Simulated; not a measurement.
Records of electronic-structure calculations.

**Au-Ag-Au stack of (111) layers: electron–phonon coupling and resistivity**

The cell holds 3 atoms: 2 Au and 1 Ag. Cell: a = 2.753 Å, b = 2.753 Å, c = 33.245 Å, α = 90.0°, β = 90.0°, γ = 120.0°. Vacuum lies along c.

```xyz
3
Lattice="2.7530 0.0000 0.0000 -1.3765 2.3841 0.0000 0.0000 0.0000 33.2455" Properties=species:S:1:pos:R:3
Au    0.0000    0.0000    5.4472
Ag    0.0000    1.5894    7.8614
Au    1.3765    0.7947   10.2755
```

* method: DFT LDA, scalar-relativistic, plane waves, PAW; PAW set soft_1
* program: unnamed code
* settings of one run: cutoff 420 eV, 12×12×1 k-mesh, Methfessel-Paxton occupations, smearing width 0.2 eV, 18×18×1 scattering mesh, 3×3×1 q-mesh, PAW set soft 1
* cost: 8 runs, 33 min in all on 8 threads of Arm Neoverse V2, shared host (the runs of this entry)
* notes: Values taken over the cell’s volume include its vacuum. The program’s warnings: symmetry narrowed by fft grid. The resistivity is not converged: the component that moves most changes by 10 % between the two finest meshes at 300 K. No spin–orbit coupling, which matters for Au. The structure is a hand-built model. A finer rung stopped at an imaginary mode of its scattering step, so the stability of the lattice, and with it these numbers, is not settled. In the run quoted no mode is imaginary at the wavevectors of the 3×3×1 mesh; another run of the session found or stopped at an imaginary mode. Only scattering by harmonic phonons counts; impurities, grain boundaries and thermal expansion are left out. The structure was built by hand as an ordered model, and its stability against other phases was not tested.
* run: LDA, q 3×3×1, k 12×12×1, scattering 18×18×1
* coupling constant λ: 0.182
* log mean phonon energy ħω_log: 8.10 meV
* states at the Fermi level: 0.481 states/eV/spin/cell
* sheet resistance at 300 K: 21.4 Ω per square
* change between its two finest scattering meshes: λ 5 %, resistivity at 300 K 10 %
* time of that run: 3.9 min

On the last rung that gave a resistivity at the base settings (q 3×3×1, k 12×12×1, scattering 18×18×1), Au-Ag-Au stack of (111) layers has λ = 0.18 and a phonon-limited sheet resistance of 21.4 Ω per square at 300 K. The coupling constant from the curve is λ = 0.18; modes below 8.28 meV give half.

[Logs are printed without paths, hosts, clocks, repeated set-up lines and the standing remarks that a program may print on its own settings, such as how far it seeks lower states.]

[Hosts, paths, dates, database ids (printed as entryN), source tags and the programs' standing remarks are cut or masked in the printed files.]
